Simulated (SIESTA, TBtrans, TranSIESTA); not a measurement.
# Ga chain with one bond drawn out by 1.4 Å: electron transport, part 4 of 5

Wanted: T(E) and the current-voltage curve of Ga chain with one bond drawn out by 1.4 Å. The current runs along the third cell vector; the first and last atoms are layers of the leads.

SIESTA 5.4.2, TranSIESTA 5.4.2 and TBtrans 5.4.2; PBEsol, numerical atomic orbitals (DZP), PseudoDojo norm-conserving files converted to PSML; Green functions with half-infinite leads (the session's first sound run).

So far, transmission at the Fermi level: step 4 (transmission at zero bias) 0.707; step 6 (bias 0.25 V) 0.719; step 8 (bias 0.5 V) 0.369; step 10 (bias 0.75 V) 0.369.

**12. Transmission and current under bias, bias 1 V**

This step: PBEsol, numerical atomic orbitals (DZP), PseudoDojo norm-conserving files converted to PSML; open system by non-equilibrium Green functions (TBtrans 5.4.2).

Contents of TBT.fdf:

```
TS.Voltage 1.0 eV
%block TBT.k
  1 0 0 0.0
  0 1 0 0.0
  0 0 1 0.0
%endblock TBT.k
%block TBT.Contour.line
  from -2.0125 eV to 2.0125 eV
  delta 0.025 eV
  method mid-rule
%endblock TBT.Contour.line
TBT.T.Bulk true
TBT.DOS.Gf true
TBT.T.Eig 3
TBT.Elecs.Eta 0.0001 eV
TBT.DOS.A true
TBT.Current.Orb true
%include DEV.fdf
```

On the command line:

```console
$ OMP_NUM_THREADS=1 mpirun -n 2 tbtrans TBT.fdf > main.tbt1.out
```

The program printed:

```text
[set-up: chosen lines alone; mixer, timer, moment and ruler lines and repeats of a warning are left out throughout]
                           *  WELCOME TO TBtrans  *
reinit: Reading from file TBT.fdf
reinit: System Label: DEV
tbt: Number of transport k-points = 1
tbt: Electronic temperature (reference)             =  300.0000 K
tbt: Voltage                                        =    1.0000 Volts
tbt:           >> Electrodes <<
tbt: >> Left
tbt:   Chemical shift                               =    0.500000 eV
tbt:   Electronic temperature                       =  300.000000 K
[...]
Overlap          :  S(52,124)|@R=2 =   0.00
 Right principal cell is extending out with 64 elements:
    Atom 1 connects with atom 3
    Orbital 16 connects with orbital 52
    Hamiltonian value: |H(16,214)|@R=-2 =  0.933E-12 eV
    Overlap          :  S(16,214)|@R=-2 =   0.00
Region (4): [A]-device
  [ 4 -- 7 ]
  [ 1 -- 3 ]
  [ 4 -- 6 ]
  [ 8 -- 10 ]
  [ 5 -- 7 ]
Region (3): [TRI] device region
tbt: [memory] sum of electrode and sparse: 839.883 kB
tbt: Estimated file size of DEV.TBT.nc: 2.656 MB
[...]
Currents (ensure entire Fermi function window):
Left -> Right, V [V] / I [A]:  1.00000     V / 0.177093E-04 A
Left -> Right, V [V] / P [W]:  1.00000     V / -.723582E-05 W
```

Elapsed: 2.1 s, on 2 MPI ranks of Arm Neoverse V2, shared host; peak memory 0.19 GiB.

One spin; bias 1 V; set to 0 where a lead has no channel. Transmission against energy, zero at the mean Fermi level:

energy (eV), transmission and a bar:
```
   -2.000      0.007 
   -1.900      0.143 #####
   -1.800      0.217 #######
   -1.700      0.235 ########
   -1.600      0.248 ########
   -1.500      0.259 #########
   -1.400      0.270 #########
   -1.300      0.281 #########
   -1.200      0.294 ##########
   -1.100      0.310 ##########
   -1.050      0.317 ###########
   -1.000      0.013 
   -0.900      0.180 ######
   -0.800      0.277 #########
   -0.700      0.300 ##########
   -0.600      0.314 ##########
   -0.500      0.325 ###########
   -0.400      0.334 ###########
   -0.300      0.343 ###########
   -0.200      0.352 ############
   -0.100      0.360 ############
    0.000      0.368 ############
    0.100      0.375 #############
    0.200      0.383 #############
    0.300      0.767 ##########################
    0.400      0.793 ###########################
    0.500      0.780 ##########################
    0.600      0.771 ##########################
    0.700      0.768 ##########################
    0.800      0.768 ##########################
    0.900      0.772 ##########################
    1.000      0.777 ##########################
    1.100      0.785 ###########################
    1.200      0.794 ###########################
    1.300      0.803 ###########################
    1.400      0.814 ############################
    1.500      0.825 ############################
    1.600      0.837 ############################
    1.700      0.849 #############################
    1.800      0.861 #############################
    1.900      0.873 ##############################
    2.000      0.885 ##############################
```

The current is 35.4 μA for both spins, so I/V is 0.457 G0. TBtrans prints one spin, half of that.

**13. The open system under bias, bias 1.25 V**

This step: PBEsol, numerical atomic orbitals (DZP), PseudoDojo norm-conserving files converted to PSML; open system by non-equilibrium Green functions (TranSIESTA 5.4.2).

The bias moves on to 1.25 V from the last converged density.

Contents of DEV.fdf:

```
SystemLabel DEV
NumberOfAtoms 10
NumberOfSpecies 1
%block ChemicalSpeciesLabel
  1 31 Ga
%endblock ChemicalSpeciesLabel
LatticeConstant 1.0 Ang
%block LatticeVectors
  9.000000 0.000000 0.000000
  0.000000 9.000000 0.000000
  0.000000 0.000000 26.900000
%endblock LatticeVectors
AtomicCoordinatesFormat Ang
%block AtomicCoordinatesAndAtomicSpecies
  4.500000 4.500000 1.275000 1
  4.500000 4.500000 3.825000 1
  4.500000 4.500000 6.375000 1
  4.500000 4.500000 8.925000 1
  4.500000 4.500000 11.475000 1
  4.500000 4.500000 15.425000 1
  4.500000 4.500000 17.975000 1
  4.500000 4.500000 20.525000 1
  4.500000 4.500000 23.075000 1
  4.500000 4.500000 25.625000 1
%endblock AtomicCoordinatesAndAtomicSpecies
XC.Functional GGA
XC.Authors PBEsol
PAO.BasisSize DZP
PAO.EnergyShift 0.01 Ry
PAO.SplitNorm 0.15
Mesh.Cutoff 250 Ry
ElectronicTemperature 300 K
Spin non-polarized
MaxSCFIterations 120
SCF.MustConverge true
SCF.DM.Tolerance 0.002
SCF.H.Tolerance 0.03 eV
TS.SCF.DM.Tolerance 0.0001
TS.SCF.H.Tolerance 3.675e-04 Ry
SCF.Mixer.Method Pulay
SCF.Mixer.Weight 0.1
SCF.Mixer.History 4
WriteMullikenPop 1
%block kgrid.MonkhorstPack
  1 0 0 0.0
  0 1 0 0.0
  0 0 6 0.0
%endblock kgrid.MonkhorstPack
%block TS.Elecs
  Left
  Right
%endblock TS.Elecs
%block TS.Elec.Left
  HS ELEC.TSHS
  DM-init bulk
  chemical-potential Left
  semi-inf-direction -A3
  electrode-position 1
  bulk true
  Eta 0.0001 eV
  Out-of-core true
  tbt.Out-of-core false
%endblock TS.Elec.Left
%block TS.Elec.Right
  HS ELEC.TSHS
  DM-init bulk
  chemical-potential Right
  semi-inf-direction +A3
  electrode-position end -1
  bulk true
  Eta 0.0001 eV
  Out-of-core true
  tbt.Out-of-core false
%endblock TS.Elec.Right
%block TS.ChemPots
  Left
  Right
%endblock TS.ChemPots
%block TS.ChemPot.Left
  mu V/2
  contour.eq
    begin
      C-Left
      T-Left
    end
%endblock TS.ChemPot.Left
%block TS.Contour.C-Left
  part circle
  from -40.0 eV + V/2 to -10 kT + V/2
  points 25
  method g-legendre
%endblock TS.Contour.C-Left
%block TS.Contour.T-Left
  part tail
  from prev to inf
  points 10
  method g-fermi
%endblock TS.Contour.T-Left
%block TS.ChemPot.Right
  mu -V/2
  contour.eq
    begin
      C-Right
      T-Right
    end
%endblock TS.ChemPot.Right
%block TS.Contour.C-Right
  part circle
  from -40.0 eV - V/2 to -10 kT - V/2
  points 25
  method g-legendre
%endblock TS.Contour.C-Right
%block TS.Contour.T-Right
  part tail
  from prev to inf
  points 10
  method g-fermi
%endblock TS.Contour.T-Right
TS.Elecs.Neglect.Principal true
TS.Contours.Eq.Pole 2.5 eV
%block TS.Contours.nEq
  neq
%endblock TS.Contours.nEq
%block TS.Contour.nEq.neq
  part line
  from -|V|/2 - 5 kT to |V|/2 + 5 kT
  delta 0.02 eV
  method mid-rule
%endblock TS.Contour.nEq.neq
SaveElectrostaticPotential true
DM.UseSaveDM true
SolutionMethod transiesta
TS.Voltage 1.25 eV
TS.SCF.dQ.Converge false
TS.Contours.nEq.Eta 0.005 eV
```

On the command line:

```console
$ OMP_NUM_THREADS=1 mpirun -n 2 siesta DEV.fdf > main.scf1.25.out
```

The program printed:

```text
[...]
initatomlists: Number of atoms, orbitals, and projectors:     10   180   180
siesta: k-grid: Number of k-points = 4
ts: Voltage                                         =    1.2500 Volts
Attempting to read DM, EDM from TSDE file... Succeeded...
InitMesh: MESH = 90 x 90 x 256 = 2073600
[...]
iscf     Eharris(eV)        E_KS(eV)     FreeEng(eV)     dDmax    Ef(eV) dHmax(eV)
[...]
ts-scf:   12   -24767.377821   -24767.379061   -24767.379061  0.000134 -3.761722  0.008345
ts-q:    51.162    38.178     0.836    38.178     0.819 -0.462E-02
[...]
ts-q:    51.162    38.178     0.836    38.178     0.819 -0.482E-02
ts-scf:   15   -24767.374256   -24767.376106   -24767.376106  0.000077 -3.761722  0.001859
[...]
SCF Convergence by DM+H criterion
max |DM_out - DM_in|         :     0.0000768081
max |H_out - H_in|      (eV) :     0.0018586096
     Q(TS) - Q(dev)          :    -0.0048205752
SCF cycle converged after 15 iterations
Total charge                  [Q]  :    129.99518
Excess charge                [dQ]  : -4.82058E-03
siesta:         Total =  -20746.858207
siesta:         Fermi =      -3.761722
dhscf: Vacuum level (max, mean) =    0.611805   -0.136333 eV
Job completed
```

It took 25 s on 2 MPI ranks; peak memory 0.67 GiB.

Electrostatic, mean over the points within 1.5 Å of the atoms' projections. Potential energy less that at 0 V, bias 1.25 V against z:

```
z (Å)  potential energy less that at 0 V, bias 1.25 V (eV)
    0                                                0.625
    1                                                0.621
    2                                                0.617
    3                                                0.614
    4                                                0.612
    5                                                0.614
    6                                                0.619
    7                                                0.629
    8                                                0.626
    9                                                0.634
   10                                                0.677
   11                                                0.671
   12                                                0.578
   13                                                0.212
   14                                               -0.312
   15                                               -0.640
   16                                               -0.699
   17                                               -0.689
   18                                               -0.660
   19                                               -0.638
   20                                               -0.626
   21                                               -0.619
   22                                               -0.619
   23                                               -0.618
   24                                               -0.620
   25                                               -0.623
   26                                               -0.626
```

The open region is not held to a fixed charge; it ends 0.0048 electron under neutrality, which is small.

**14. Transmission and current under bias, bias 1.25 V**

This step: PBEsol, numerical atomic orbitals (DZP), PseudoDojo norm-conserving files converted to PSML; open system by non-equilibrium Green functions (TBtrans 5.4.2).

Edit TBT.fdf of step 12 so:

```diff
@@ -1,2 +1,2 @@
-TS.Voltage 1.0 eV
+TS.Voltage 1.25 eV
 %block TBT.k
```

On the command line:

```console
$ OMP_NUM_THREADS=1 mpirun -n 2 tbtrans TBT.fdf > main.tbt1.25.out
```

The program printed:

```text
[set-up: chosen lines alone; mixer, timer, moment and ruler lines and repeats of a warning are left out throughout]
                           *  WELCOME TO TBtrans  *
reinit: Reading from file TBT.fdf
reinit: System Label: DEV
tbt: Number of transport k-points = 1
tbt: Electronic temperature (reference)             =  300.0000 K
tbt: Voltage                                        =    1.2500 Volts
tbt:           >> Electrodes <<
tbt: >> Left
tbt:   Chemical shift                               =    0.625000 eV
tbt:   Electronic temperature                       =  300.000000 K
[...]
Overlap          :  S(52,124)|@R=2 =   0.00
 Right principal cell is extending out with 64 elements:
    Atom 1 connects with atom 3
    Orbital 16 connects with orbital 52
    Hamiltonian value: |H(16,214)|@R=-2 =  0.933E-12 eV
    Overlap          :  S(16,214)|@R=-2 =   0.00
Region (4): [A]-device
  [ 4 -- 7 ]
  [ 1 -- 3 ]
  [ 4 -- 6 ]
  [ 8 -- 10 ]
  [ 5 -- 7 ]
Region (3): [TRI] device region
tbt: [memory] sum of electrode and sparse: 839.883 kB
tbt: Estimated file size of DEV.TBT.nc: 2.656 MB
[...]
Currents (ensure entire Fermi function window):
Left -> Right, V [V] / I [A]:  1.25000     V / 0.213806E-04 A
Left -> Right, V [V] / P [W]:  1.25000     V / -.108900E-04 W
```

It took 2.1 s on 2 MPI ranks; peak memory 0.19 GiB.

One spin; bias 1.25 V; set to 0 where a lead has no channel. Transmission against energy, zero at the mean Fermi level:

| energy (eV) | transmission |
| --- | --- |
| -2.000 | 0.174 |
| -1.900 | 0.212 |
| -1.800 | 0.227 |
| -1.700 | 0.239 |
| -1.600 | 0.249 |
| -1.500 | 0.259 |
| -1.400 | 0.269 |
| -1.300 | 0.279 |
| -1.200 | 0.290 |
| -1.100 | 0.302 |
| -1.000 | 0.318 |
| -0.925 | 0.331 |
| -0.900 | 0.324 |
| -0.800 | 0 |
| -0.700 | 0.275 |
| -0.600 | 0.304 |
| -0.500 | 0.319 |
| -0.400 | 0.331 |
| -0.300 | 0.341 |
| -0.200 | 0.350 |
| -0.100 | 0.358 |
| 0.000 | 0.367 |
| 0.100 | 0.374 |
| 0.200 | 0.382 |
| 0.300 | 0.389 |
| 0.400 | 0.748 |
| 0.500 | 0.831 |
| 0.600 | 0.812 |
| 0.700 | 0.799 |
| 0.800 | 0.793 |
| 0.900 | 0.792 |
| 1.000 | 0.794 |
| 1.100 | 0.799 |
| 1.200 | 0.806 |
| 1.300 | 0.814 |
| 1.400 | 0.823 |
| 1.500 | 0.833 |
| 1.600 | 0.843 |
| 1.700 | 0.854 |
| 1.800 | 0.865 |
| 1.900 | 0.876 |
| 2.000 | 0.887 |

The current is 42.8 μA for both spins, so I/V is 0.442 G0. TBtrans prints one spin, half of that.

**15. Self-consistent junction under bias, bias 1.5 V**

This step: PBEsol, numerical atomic orbitals (DZP), PseudoDojo norm-conserving files converted to PSML; open system by non-equilibrium Green functions (TranSIESTA 5.4.2).

The bias moves on to 1.5 V from the last converged density.

Edit DEV.fdf of step 13 so:

```diff
@@ -132,3 +132,3 @@
 SolutionMethod transiesta
-TS.Voltage 1.25 eV
+TS.Voltage 1.5 eV
 TS.SCF.dQ.Converge false
```

On the command line:

```console
$ OMP_NUM_THREADS=1 mpirun -n 2 siesta DEV.fdf > main.scf1.5.out
```

The program printed:

```text
[...]
initatomlists: Number of atoms, orbitals, and projectors:     10   180   180
siesta: k-grid: Number of k-points = 4
ts: Voltage                                         =    1.5000 Volts
Attempting to read DM, EDM from TSDE file... Succeeded...
InitMesh: MESH = 90 x 90 x 256 = 2073600
[...]
iscf     Eharris(eV)        E_KS(eV)     FreeEng(eV)     dDmax    Ef(eV) dHmax(eV)
[...]
ts-scf:   12   -24767.300212   -24767.289820   -24767.289820  0.000601 -3.761722  0.017573
ts-q:    51.165    38.178     0.838    38.178     0.816 -0.322E-02
[...]
ts-q:    51.165    38.178     0.838    38.178     0.816 -0.331E-02
ts-scf:   15   -24767.282381   -24767.282770   -24767.282770  0.000047 -3.761722  0.001143
[...]
SCF Convergence by DM+H criterion
max |DM_out - DM_in|         :     0.0000473915
max |H_out - H_in|      (eV) :     0.0011432991
     Q(TS) - Q(dev)          :    -0.0033138432
SCF cycle converged after 15 iterations
Total charge                  [Q]  :    129.99669
Excess charge                [dQ]  : -3.31384E-03
siesta:         Total =  -20746.764871
siesta:         Fermi =      -3.761722
dhscf: Vacuum level (max, mean) =    0.736805   -0.131727 eV
Job completed
```

Wall time 25 s (2 MPI ranks); peak memory 0.67 GiB.

Electrostatic, mean over the points within 1.5 Å of the atoms' projections. Table of potential energy less that at 0 V, bias 1.5 V by z:

z (Å), potential energy less that at 0 V, bias 1.5 V (eV) and a bar from the least value:
```
        0      0.750 #############################
        1      0.746 #############################
        2      0.742 #############################
        3      0.738 ############################
        4      0.737 ############################
        5      0.739 ############################
        6      0.743 #############################
        7      0.746 #############################
        8      0.757 #############################
        9      0.750 #############################
       10      0.778 #############################
       11      0.823 ##############################
       12      0.657 ###########################
       13      0.214 ###################
       14     -0.376 ########
       15     -0.762 #
       16     -0.832 
       17     -0.829 
       18     -0.796 #
       19     -0.765 #
       20     -0.752 #
       21     -0.743 ##
       22     -0.743 ##
       23     -0.742 ##
       24     -0.744 ##
       25     -0.748 ##
       26     -0.752 #
```

The open region is not held to a fixed charge; it ends 0.0033 electron under neutrality, which is small.

**16. Comparing the runs**

The series side by side:

| bias (V) | excess charge of the open region (e) |
| --- | --- |
| 0.25 | -0.00333 |
| 0.5 | -0.00405 |
| 0.75 | -0.00418 |
| 1 | -0.00435 |
| 1.25 | -0.00482 |
| 1.5 | -0.00331 |

(Continued in part 5 of 5.)

[Logs are printed without paths, hosts, clocks, repeated set-up lines and the standing remarks that a program may print on its own settings, such as how far it seeks lower states.]

[Hosts, paths, dates, database ids (printed as entryN), source tags and the programs' standing remarks are cut or masked in the printed files.]

[The hand estimate by Mott's formula is printed only where it lies within 25 % of the full integral.]
